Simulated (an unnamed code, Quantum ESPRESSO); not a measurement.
# 1T-ZrS2, 1 layer: the gap on the mesh at a withheld member of a series

Method. Quantum ESPRESSO 7.5, PBE, SG15 norm-conserving. Cell and atoms are relaxed under PBE (GBRV files) and held. Screened hybrids with norm-conserving files, screening 0.106 per bohr, fixed occupations, a 9×9×1 mesh with exchange on 3×3×1 q points. Levels count from the potential in the middle of the vacuum. The series steps the share of short-range exact exchange (0.25 is HSE06, 0 is PBE).

```
share of short-range exact exchange  gap on the mesh (eV)
                                  0                 1.224
                                0.1                 1.573
                               0.15                 1.755
                                0.2                 1.941
                               0.25                 2.131
                                0.3                 2.326
```

**Question.** What is the gap on the mesh at 0.4?

By hand: The rows at 0.25 and 0.3 give a slope of (2.326 − (2.131))/(0.3 − (0.25)) = 3.9, so a straight line gives 2.716 eV. A parabola through these and the row at 0.2 gives 2.731 eV.

**The withheld run.** 2.725 eV. The line misses by −0.009 and the parabola by +0.006 eV. Both misses are under 5 % of the step from the nearer row.

Caveats: Gaps are those of the mesh; no spin-orbit coupling; the q mesh was not tested; the geometry stays that of PBE.

Measured cost of this study's runs, whether or not they are used above (ZrS2, 3 atoms), all on 4 MPI ranks of Arm Neoverse V1, shared host:

| program | run | level | k-mesh | cutoff | runs | wall time |
| --- | --- | --- | --- | --- | --- | --- |
| Quantum ESPRESSO's pw.x | SCF | PBE | 9×9×1 | 60 Ry | 1 | 12 s |
| Quantum ESPRESSO's pp.x | post-processing | PBE | – | – | 1 | 0.74 s |
| Quantum ESPRESSO's pw.x | SCF | screened hybrid | 9×9×1 | 60 Ry | 5 | 53 to 80 s each |
| Quantum ESPRESSO's pp.x | post-processing | screened hybrid | – | – | 5 | 0.76 s each |
| Quantum ESPRESSO's pw.x | SCF | HSE06 | 9×9×1 | 60 Ry | 1 | 72 s |
| Quantum ESPRESSO's pp.x | post-processing | HSE06 | – | – | 1 | 0.76 s |

Each time is that of one step. Some steps read the files of earlier runs, which need not all be listed here.

[Logs are printed without paths, hosts, clocks, repeated set-up lines and the standing remarks that a program may print on its own settings, such as how far it seeks lower states.]
